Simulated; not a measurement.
**H-terminated Si(111) with 1 oxygen atom in back bonds of a 2×2 cell: bands and core levels**

Aim: core-level components, unfolded bands and work function of H-terminated Si(111) with 1 oxygen atom in back bonds of a 2×2 cell.

Method: DFT, PBE, plane-wave PAW, default files, scalar-relativistic.

### Step 1. The structure

The cell holds 33 atoms: 8 H, 1 O and 24 Si. Cell: a = 7.679 Å, b = 7.679 Å, c = 24.184 Å, α = 90.0°, β = 90.0°, γ = 60.0°. It derives from Si. How the cell was made: terminated face; group: H; share of top atoms: 1; rest: H; oxygen in back bonds: 1; lower face: H. Regions: ad, 5 atoms (4 H and 1 O); L1, 4 atoms (4 Si); L2, 4 atoms (4 Si); L3, 4 atoms (4 Si); mid, 4 atoms (4 Si); rest, 12 atoms (8 Si and 4 H). Vacuum lies along c.

### Step 2. Layer-resolved bands, DOS and potential

This is the main run. States are solved along the surface zone's path and weighed by where they lie along the normal, since photoemission sees the top layers. The cell holds 4 small cells, so the bands are unfolded.

input.yaml reads:

```yaml
crystal:
  lattice:
    - [7.6791796437, 0.0, 0.0]
    - [3.8395898218, 6.6503646517, 0.0]
    - [0.0, 0.0, 24.1837769138]
  atoms:
    - { symbol: H, position: [0.0802048269, -0.1604096538, 0.7090310413] }
    - { symbol: H, position: [0.4989171144, 0.0021657712, 0.704345626] }
    - { symbol: H, position: [-0.0039220478, 0.5244662708, 0.7038895171] }
    - { symbol: H, position: [0.479455777, 0.5244662708, 0.7038895171] }
    - { symbol: O, position: [0.9081667565, 0.1836664871, 0.664603659] }
    - { symbol: Si, position: [0.0301216821, -0.0602433642, 0.6534781951] }
    - { symbol: Si, position: [0.4957992385, 0.008401523, 0.6422431299] }
    - { symbol: Si, position: [-0.0037766598, 0.5184667531, 0.6417915762] }
    - { symbol: Si, position: [0.4853099067, 0.5184667531, 0.6417915762] }
    - { symbol: Si, position: [0.8180780903, 0.3638438194, 0.6162143137] }
    - { symbol: Si, position: [0.3290866402, 0.3418267196, 0.6101450556] }
    - { symbol: Si, position: [0.8262123089, 0.8434589743, 0.6077747359] }
    - { symbol: Si, position: [0.3303287168, 0.8434589743, 0.6077747359] }
    - { symbol: Si, position: [0.8373458178, 0.3253083644, 0.5168139541] }
    - { symbol: Si, position: [0.3326857265, 0.3346285471, 0.5126822441] }
    - { symbol: Si, position: [0.831999868, 0.8340059645, 0.5111689961] }
    - { symbol: Si, position: [0.3339941675, 0.8340059645, 0.5111689961] }
    - { symbol: Si, position: [0.1660567549, 0.1678067866, 0.4797548476] }
    - { symbol: Si, position: [0.6661364585, 0.1678067866, 0.4797548476] }
    - { symbol: Si, position: [0.1664167175, 0.667166565, 0.4794951262] }
    - { symbol: Si, position: [0.6700729292, 0.6598541417, 0.4805206349] }
    - { symbol: Si, position: [0.1666666665, 0.166666667, 0.382229501] }
    - { symbol: Si, position: [0.6666666665, 0.166666667, 0.382229501] }
    - { symbol: Si, position: [0.1666666665, 0.666666667, 0.382229501] }
    - { symbol: Si, position: [0.6666666665, 0.666666667, 0.382229501] }
    - { symbol: Si, position: [0.0, 0.0, 0.349821288] }
    - { symbol: Si, position: [0.5, 0.0, 0.349821288] }
    - { symbol: Si, position: [0.0, 0.5, 0.349821288] }
    - { symbol: Si, position: [0.5, 0.5, 0.349821288] }
    - { symbol: H, position: [0.0, 0.0, 0.289450239] }
    - { symbol: H, position: [0.5, 0.0, 0.289450239] }
    - { symbol: H, position: [0.0, 0.5, 0.289450239] }
    - { symbol: H, position: [0.5, 0.5, 0.289450239] }
kpoints:
  mp_grid: { grid: [3, 3, 1] }
scf:
  occupations: { method: fermi_dirac, width: 0.02 }
  n_extra_bands: 35
hamiltonian:
  xc: pbe
  pseudopotentials: { kind: paw }
output:
  forces: true
  write_potential: true
  volumetric_format: []
  efg: { contact_densities: true }
  dos:
    projected:
      site_lists:
        adsorbate: [0, 4, 1, 2, 3]
        layer_1: [5, 6, 7, 8]
        layer_2: [9, 10, 11, 12]
        layer_3: [13, 14, 15, 16]
        middle: [17, 18, 19, 20]
        other_layers: [21, 22, 23, 24, 25, 26, 27, 28, 29, 30, 31, 32]
    de: 0.05
    e_range: [-30, 12]
    method: { smearing: { sigma: 0.12, scheme: gaussian } }
  eigenstates:
    kpoints:
      - [0.33333333, -0.33333333, 0.0]
      - [0.25, -0.375, 0.0]
      - [0.16666667, -0.41666667, 0.0]
      - [0.08333333, -0.45833333, 0.0]
      - [0.0, 0.5, 0.0]
      - [-0.08333333, 0.45833333, 0.0]
      # [... 29 more points ...]
      - [0.25, 0.5, 0.0]
      - [0.29166667, -0.41666667, 0.0]
    e_range: [-8.0, 6.0]
    unfold:
      supercell_matrix: [[2, 0, 0], [0, 2, 0], [0, 0, 1]]
      layers:
        axis: 3
        edges: [0.12405, 0.42543, 0.42553, 0.575818, 0.575918, 0.874429]
efield:
  axis: 3
  dipole_correction: true
```

Launch:

```console
$ dft run input.yaml --threads 4 --pin off --max-ram 8192MiB --backend cpu --events-out ev --progress --plain --runs-dir out
```

Numbers of over 12 decimals in the logs are rounded to 6 here.

The program printed:

```text
scf.n_extra_bands = 35 over 55 filled bands (N_el = 110.0): the run solves 90 bands
Engine: dft, x86_64-unknown-linux-gnu
Pseudopotentials: kind: paw
Pseudopotential: H, paw, valence charge 1, recommended cutoff 420 eV (normal), H.paw
Pseudopotential: O, paw, valence charge 6, recommended cutoff 420 eV (normal), O.paw
Pseudopotential: Si, paw, valence charge 4, recommended cutoff 420 eV (normal), Si.paw
Functional definition: PBE
  parameter kappa = 0.804
  parameter beta = 0.066725
  exchange = pbe_x(kappa = kappa, mu = beta*pi^2/3)
  correlation = pbe_c(beta = beta)
Crystal: 33 atoms, lattice volume = 1235.050 Å³
Basis set: ecut = 420 eV, 24063 PW (Γ), exchange–correlation on 108×108×324 points (8 copies of the dense FFT grid, shifted against one another)
Bands: 90, of which v1, the nominal top of the filled ones, is band 55 counted from 1 (54 counted from 0)
Symmetry: 2 space group operations
Space group: Cm (ITA 8), of the structure as read, at distance tolerance 1.1e-4 Å
k-points: 4 of 9 (time reversal used)
Non-local potential: H, projectors of the file, l = 0: 2, l = 1: 1
Non-local potential: O, projectors of the file, l = 0: 2, l = 1: 2, l = 2: 1
Non-local potential: Si, projectors of the file, l = 0: 2, l = 1: 2, l = 2: 2
PAW form: soft (Blöchl's): semilocal exchange-correlation on the pseudo side does not see the compensation charge
PAW one-centre angular grid: H, 110 points (default); XC on 64 Gauss nodes
PAW one-centre angular grid: O, 110 points (default); XC on 64 Gauss nodes
PAW one-centre angular grid: Si, 110 points (default); XC on 64 Gauss nodes
Initial density: superposition of atomic densities (neutral atoms: chi_scale 0, normalization atom), corrected by the library's trained network
Initial wavefunctions: pseudopotential atomic-orbital guess
Functional: x = pbe(κ = 0.804, μ = 0.219515), c = pbe(β = 0.066725)
SCF iter   1: F=—  HF=-15953.273882 eV  |F-HF|=—  |Δ(HF+E_count)|=         —  Δρ=2.20e-3  dr2=4.89e-1  ethr=1.77e-3  p=-0.084 e·Å  D=-1.23e-2 V/Å  ΔV_dip=0.30 eV  dr2_dipole=9.77e-6  V_vac-E_F(+/−)=4.12/3.83 eV  ⟨swp⟩=8.5  Hψ=2036  notcnv=0  defer=37
efield: sawtooth ramp at fractional position 0.9492 (placed from the atoms, in the widest stretch of the axis that holds none; the zero of the levels goes with the place), width 0.1000; the density the first Hamiltonian is built on has a dipole p = -0.084 e·Å; the dipole correction subtracts the counter field D = -1.23e-2 V/Å, which shifts the + side's vacuum level by +0.30 eV against the − side's; the planar-averaged density in the ramp window peaks in size at 8.9e-6 e/Å³
preconditioner: auto → Resta (q_TF=auto, 1.823 Å⁻¹)  ε∞=2.7  [insulator: Δε(μ)=1.109 eV  Ē_g=8.483 eV  σ=0.020 eV  W_gap=1.00  n_scr=134 (ndim 8)  ℏωp=11.0 eV  f_vac=0.511  D(μ)=0.00/eV (n_scr^D=0)  ε∞_Penn≈2.7  vacuum switching on, ρ_ref=5.2e-3 e/Å³]
SCF iter   2: F=—  HF=-15953.205672 eV  |F-HF|=—  |Δ(HF+E_count)|=   6.82e-2  Δρ=1.20e-3  dr2=4.76e-2  ethr=4.44e-4  p=-0.084 e·Å  D=-1.24e-2 V/Å  ΔV_dip=0.30 eV  dr2_dipole=1.04e-4  V_vac-E_F(+/−)=4.48/4.18 eV  ⟨swp⟩=3.2  Hψ=487  notcnv=0  defer=112
SCF iter   3: F=—  HF=-15953.200141 eV  |F-HF|=—  |Δ(HF+E_count)|=   5.53e-3  Δρ=4.41e-4  dr2=2.93e-3  ethr=4.33e-5  p=-0.079 e·Å  D=-1.16e-2 V/Å  ΔV_dip=0.28 eV  dr2_dipole=4.00e-5  V_vac-E_F(+/−)=4.41/4.13 eV  ⟨swp⟩=3.2  Hψ=426  notcnv=0  defer=112
SCF iter   4: F=—  HF=-15953.201780 eV  |F-HF|=—  |Δ(HF+E_count)|=   1.64e-3  Δρ=2.78e-4  dr2=1.81e-3  ethr=2.66e-6  p=-0.089 e·Å  D=-1.31e-2 V/Å  ΔV_dip=0.32 eV  dr2_dipole=5.99e-4  V_vac-E_F(+/−)=4.46/4.14 eV  ⟨swp⟩=2.0  Hψ=476  notcnv=0  defer=112
SCF iter   5: F=—  HF=-15953.201642 eV  |F-HF|=—  |Δ(HF+E_count)|=   1.38e-4  Δρ=6.08e-5  dr2=1.53e-4  ethr=1.64e-6  p=-0.078 e·Å  D=-1.14e-2 V/Å  ΔV_dip=0.27 eV  dr2_dipole=5.13e-5  V_vac-E_F(+/−)=4.44/4.17 eV  ⟨swp⟩=2.0  Hψ=468  notcnv=0  defer=112
SCF iter   6: F=—  HF=-15953.201650 eV  |F-HF|=—  |Δ(HF+E_count)|=   8.21e-6  Δρ=3.78e-5  dr2=2.06e-5  ethr=1.39e-7  p=-0.081 e·Å  D=-1.18e-2 V/Å  ΔV_dip=0.29 eV  dr2_dipole=1.60e-6  V_vac-E_F(+/−)=4.45/4.17 eV  ⟨swp⟩=2.0  Hψ=321  notcnv=0  defer=112
SCF iter   7: F=—  HF=-15953.202045 eV  |F-HF|=—  |Δ(HF+E_count)|=   3.95e-4  Δρ=1.45e-5  dr2=3.29e-6  ethr=1.88e-8  p=-0.080 e·Å  D=-1.17e-2 V/Å  ΔV_dip=0.28 eV  dr2_dipole=1.50e-7  V_vac-E_F(+/−)=4.45/4.17 eV  ⟨swp⟩=2.0  Hψ=573  notcnv=0  defer=112
SCF iter   8: F=—  HF=-15953.202047 eV  |F-HF|=—  |Δ(HF+E_count)|=   1.38e-6  Δρ=4.31e-6  dr2=2.35e-7  ethr=2.99e-9  p=-0.080 e·Å  D=-1.17e-2 V/Å  ΔV_dip=0.28 eV  dr2_dipole=1.65e-9  V_vac-E_F(+/−)=4.45/4.17 eV  ⟨swp⟩=2.0  Hψ=462  notcnv=0  defer=112
SCF iter   9: F=-15953.202047 eV  HF=-15953.202047 eV  |F-HF|=3.39e-9  |Δ(HF+E_count)|=   2.67e-7  Δρ=1.10e-6  dr2=3.15e-8  ethr=9.09e-11  p=-0.080 e·Å  D=-1.17e-2 V/Å  ΔV_dip=0.28 eV  dr2_dipole=3.23e-10  V_vac-E_F(+/−)=4.45/4.17 eV  ⟨swp⟩=23.5  Hψ=3774  notcnv=0
SCF 1 converged in 9 iterations: F = -15953.202047 eV  dr2 = 3.15e-8
  greatest PAW one-centre occupation: 0.869 electrons in one spin orbital (limit 2), on the O atom at site 4 (counted from 0), in its partial waves of l = 0
NSCF: frozen V_eff on 37 k-points
efield: sawtooth ramp at fractional position 0.9492 (kept from the solve that this one continues, or follows in the run), width 0.1000; the density the first Hamiltonian is built on has a dipole p = -0.080 e·Å; the dipole correction subtracts the counter field D = -1.17e-2 V/Å, which shifts the + side's vacuum level by +0.28 eV against the − side's; the planar-averaged density in the ramp window peaks in size at 1.1e-6 e/Å³
WARN: The output density's exchange-correlation potential varies sharply where the density is thin. Do not read a vacuum level from v_tot or v_xc, or from such a field of the output density. On a cell that repeats whose density bears no net charge and no dipole along the vacuum's axis use v_es (v_loc + v_h of the components); under efield.dipole_correction with no amplitude use v_es + v_field, which holds any externa [...]
SCF converged after 9 iterations
Free energy (F): -15953.202047 eV
Harris-Foulkes:  -15953.202047 eV  (|F-HF|=3.39e-9)
Internal energy: -15953.202047 eV  (E = F + TS)
E sigma→0 (E₀):  -15953.202047 eV
Fermi energy:    0.115653 eV
Dipole field:    D = -0.011759 V/Å  (p = -0.080257 e·Å, saw-weighted, corrected)
Work function:   Φ+ = 4.4525 eV   Φ− = 4.1681 eV
Levels:          The Fermi level and band energies are counted from a zero that moves with the ramp; work functions are not
--- Per-component energies (eV) ---
  E_band       = -616.963975
  E_kinetic    = 1259.597409
  E_local      = -29782.265580  (includes V_loc(G=0)·N_el)
  E_nonlocal   = 685.400244
  E_hartree    = 14315.205803
  E_xc         = -1469.813066
  E_vxc        = -1307.776074  (∫ρ·V_xc dr)
  E_paw        = -12471.343782  (= ΣΔE_a)
  E_vpaw       = -102.538839  (= ΣTr[D̂ρ^β])
  E_aug_tail   = -0.007292  (compensation charges beyond the density's cutoff)
  E_efield     = 0.000472  (sawtooth field / dipole correction)
  E_vefield    = 0.209449  (∫n·V_field dr)
  E_ewald      = 11510.023745
  E_smearing   = -0.000000  (= −TS)
  E_closure    = 0.000000  (closes the sum)
  Σ components = -15953.202047   (vs F -15953.202047, Δ=0.00e0)
--- Forces (eV/Å), atoms counted from 1 ---
  atom   1  H     -0.00000000     0.00101545     0.00065571
  atom   2  H     -0.00000000     0.00041046     0.00005582
  atom   3  H     -0.00063721     0.00096741     0.00076655
  atom   4  H      0.00063721     0.00096741     0.00076655
  atom   5  O     -0.00000000     0.00599478    -0.00226795
  atom   6  Si     0.00000000    -0.00482546     0.00005853
  atom   7  Si     0.00000000    -0.00134515    -0.00011024
  atom   8  Si    -0.00032858    -0.00122304    -0.00077819
  atom   9  Si     0.00032858    -0.00122304    -0.00077819
  atom  10  Si     0.00000000    -0.00254195     0.00523159
  atom  11  Si    -0.00000000     0.00037588    -0.00094876
  atom  12  Si    -0.00066207    -0.00007260     0.00096356
  atom  13  Si     0.00066207    -0.00007260     0.00096356
  atom  14  Si    -0.00000000     0.00120383     0.00008410
  atom  15  Si    -0.00000000     0.00040415    -0.00156432
  atom  16  Si    -0.00046941    -0.00019279    -0.00077118
  atom  17  Si     0.00046941    -0.00019279    -0.00077118
  atom  18  Si    -0.00179384    -0.00036586     0.00045674
  atom  19  Si     0.00179384    -0.00036586     0.00045674
  atom  20  Si    -0.00000000     0.00057018     0.00023430
  atom  21  Si     0.00000000    -0.00042930    -0.00156160
  atom  22  Si    -0.04086494     0.07424008    -0.09076462
  atom  23  Si     0.04086494     0.07424008    -0.09076462
  atom  24  Si     0.00000000    -0.00353166    -0.14683371
  atom  25  Si     0.00000000    -0.14651016     0.02981261
  atom  26  Si     0.00000000    -0.00650720     0.84992973
  atom  27  Si    -0.00000000     0.02893563     0.93221297
  atom  28  Si    -0.00568498    -0.00685139     0.80958079
  atom  29  Si     0.00568498    -0.00685139     0.80958079
  atom  30  H     -0.00000000     0.00166071    -0.77606961
  atom  31  H      0.00000000    -0.02166290    -0.76646832
  atom  32  H      0.00622463     0.00688929    -0.78063594
  atom  33  H     -0.00622463     0.00688929    -0.78063594
  max |Σ_I F_I| component: 8.63e-5 eV/Å
--- PAW observables at the nuclei: V_zz in 10²¹ V/m², potentials from the cell's mean, atoms counted from 1 ---
  atom   1  H  V_zz =    +1.293781   η = 0.0519   by run symmetry: allowed
            electrostatic potential = -34.951763 V   contact ρ = 2.962679 e/Å³
  atom   2  H  V_zz =    +1.313863   η = 0.0012   by run symmetry: allowed
            electrostatic potential = -34.519382 V   contact ρ = 2.897338 e/Å³
  atom   3  H  V_zz =    +1.314625   η = 0.0094   by run symmetry: allowed
            electrostatic potential = -34.696706 V   contact ρ = 2.901375 e/Å³
  atom   4  H  V_zz =    +1.314625   η = 0.0094   by run symmetry: allowed
            electrostatic potential = -34.696706 V   contact ρ = 2.901375 e/Å³
  atom   5  O  V_zz =    +7.398026   η = 0.8919   by run symmetry: allowed
            electrostatic potential = -613.728229 V   contact ρ = 2156.433913 e/Å³
  atom   6  Si V_zz =    +2.649200   η = 0.5813   by run symmetry: allowed
            electrostatic potential = -1350.944893 V   contact ρ = 12808.798083 e/Å³
  atom   7  Si V_zz =    -1.538914   η = 0.1797   by run symmetry: allowed
            electrostatic potential = -1351.270912 V   contact ρ = 12809.683648 e/Å³
  atom   8  Si V_zz =    +1.089429   η = 0.3001   by run symmetry: allowed
            electrostatic potential = -1351.697792 V   contact ρ = 12809.622910 e/Å³
  atom   9  Si V_zz =    +1.089429   η = 0.3001   by run symmetry: allowed
            electrostatic potential = -1351.697792 V   contact ρ = 12809.622910 e/Å³
  atom  10  Si V_zz =    -3.717693   η = 0.8848   by run symmetry: allowed
            electrostatic potential = -1350.805879 V   contact ρ = 12809.811231 e/Å³
  atom  11  Si V_zz =    -0.172270   η = 0.4577   by run symmetry: allowed
            electrostatic potential = -1351.338596 V   contact ρ = 12810.160301 e/Å³
  atom  12  Si V_zz =    -1.153199   η = 0.6178   by run symmetry: allowed
            electrostatic potential = -1351.705472 V   contact ρ = 12809.958052 e/Å³
  atom  13  Si V_zz =    -1.153199   η = 0.6178   by run symmetry: allowed
            electrostatic potential = -1351.705472 V   contact ρ = 12809.958052 e/Å³
  atom  14  Si V_zz =    +0.686998   η = 0.1957   by run symmetry: allowed
            electrostatic potential = -1351.131125 V   contact ρ = 12810.920923 e/Å³
  atom  15  Si V_zz =    +0.071314   η = 0.3563   by run symmetry: allowed
            electrostatic potential = -1351.240287 V   contact ρ = 12810.455485 e/Å³
  atom  16  Si V_zz =    +0.291063   η = 0.8455   by run symmetry: allowed
            electrostatic potential = -1351.280455 V   contact ρ = 12810.402647 e/Å³
  atom  17  Si V_zz =    +0.291063   η = 0.8455   by run symmetry: allowed
            electrostatic potential = -1351.280455 V   contact ρ = 12810.402647 e/Å³
  atom  18  Si V_zz =    -0.170140   η = 0.0596   by run symmetry: allowed
            electrostatic potential = -1351.239631 V   contact ρ = 12810.512889 e/Å³
  atom  19  Si V_zz =    -0.170140   η = 0.0596   by run symmetry: allowed
            electrostatic potential = -1351.239631 V   contact ρ = 12810.512889 e/Å³
  atom  20  Si V_zz =    +0.092154   η = 0.6722   by run symmetry: allowed
            electrostatic potential = -1351.248334 V   contact ρ = 12810.430422 e/Å³
  atom  21  Si V_zz =    +0.412424   η = 0.8833   by run symmetry: allowed
            electrostatic potential = -1351.116264 V   contact ρ = 12810.699177 e/Å³
  atom  22  Si V_zz =    +0.198551   η = 0.1876   by run symmetry: allowed
            electrostatic potential = -1351.370745 V   contact ρ = 12810.138598 e/Å³
  atom  23  Si V_zz =    +0.198551   η = 0.1876   by run symmetry: allowed
            electrostatic potential = -1351.370745 V   contact ρ = 12810.138598 e/Å³
  atom  24  Si V_zz =    +0.100736   η = 0.1383   by run symmetry: allowed
            electrostatic potential = -1351.392525 V   contact ρ = 12810.121722 e/Å³
  atom  25  Si V_zz =    +0.452108   η = 0.0938   by run symmetry: allowed
            electrostatic potential = -1351.341288 V   contact ρ = 12810.208191 e/Å³
  atom  26  Si V_zz =    -1.843703   η = 0.0178   by run symmetry: allowed
            electrostatic potential = -1351.441937 V   contact ρ = 12809.566306 e/Å³
  atom  27  Si V_zz =    -1.850938   η = 0.0638   by run symmetry: allowed
            electrostatic potential = -1351.398174 V   contact ρ = 12809.562956 e/Å³
  atom  28  Si V_zz =    -1.834939   η = 0.0257   by run symmetry: allowed
            electrostatic potential = -1351.460798 V   contact ρ = 12809.564902 e/Å³
  atom  29  Si V_zz =    -1.834939   η = 0.0257   by run symmetry: allowed
            electrostatic potential = -1351.460798 V   contact ρ = 12809.564902 e/Å³
  atom  30  H  V_zz =    +1.586884   η = 0.0004   by run symmetry: allowed
            electrostatic potential = -34.625509 V   contact ρ = 3.004329 e/Å³
  atom  31  H  V_zz =    +1.586074   η = 0.0004   by run symmetry: allowed
            electrostatic potential = -34.559262 V   contact ρ = 3.000192 e/Å³
  atom  32  H  V_zz =    +1.587601   η = 0.0004   by run symmetry: allowed
            electrostatic potential = -34.652519 V   contact ρ = 3.005678 e/Å³
  atom  33  H  V_zz =    +1.587601   η = 0.0004   by run symmetry: allowed
            electrostatic potential = -34.652519 V   contact ρ = 3.005678 e/Å³
--- Band table (eV) ---
  k-point 0: bands = [... 51 lower, -1.0674, -0.8973, -0.5155, -0.4432, 0.6720, 0.7762, 0.8155, 1.1606, ... 31 higher]
  k-point 1: bands = [... 51 lower, -1.5760, -1.4740, -0.9873, -0.5005, 0.8656, 1.1870, 1.6077, 1.6248, ... 31 higher]
  k-point 2: bands = [... 51 lower, -1.6353, -1.4877, -1.2519, -0.8931, 0.9367, 1.4681, 1.5709, 1.7008, ... 31 higher]
  k-point 3: bands = [... 51 lower, -1.6903, -1.6541, -1.5824, -1.1583, 1.5709, 2.0376, 2.1052, 2.2107, ... 31 higher]
```

Elapsed: 2.6 min, on 4 threads of Intel Xeon at 2.80GHz (Skylake/Cascade Lake), shared host; peak memory 4.5 GiB.

This step gave:

```yaml
free_energy: -15953.2020 eV
fermi_energy: 0.1157 eV
symmetry_operations: 2
gap_on_the_k_mesh: 1.115 eV
zero_of_energy: valence-band maximum
share_of_occupied_states_in_no_projected_shell: 0.0124 of the occupied states in the window
ionisation_potential_upper_face: 5.011 eV
upper_vacuum_level_less_the_lowest_empty_level_kohn_sham_affinity: 3.896 eV
ionisation_potential_lower_face: 4.727 eV
```

(Part 1 of 3 ends here.)

[Logs are printed without paths, hosts, clocks, repeated set-up lines and the standing remarks that a program may print on its own settings, such as how far it seeks lower states.]

[Hosts, paths, dates, database ids (printed as entryN), source tags and the programs' standing remarks are cut or masked in the printed files.]

[Maps of the electrostatic potential energy from the program leave out the sawtooth potential of an applied field or a dipole correction, so their vacuum need not be flat; work functions include it.]
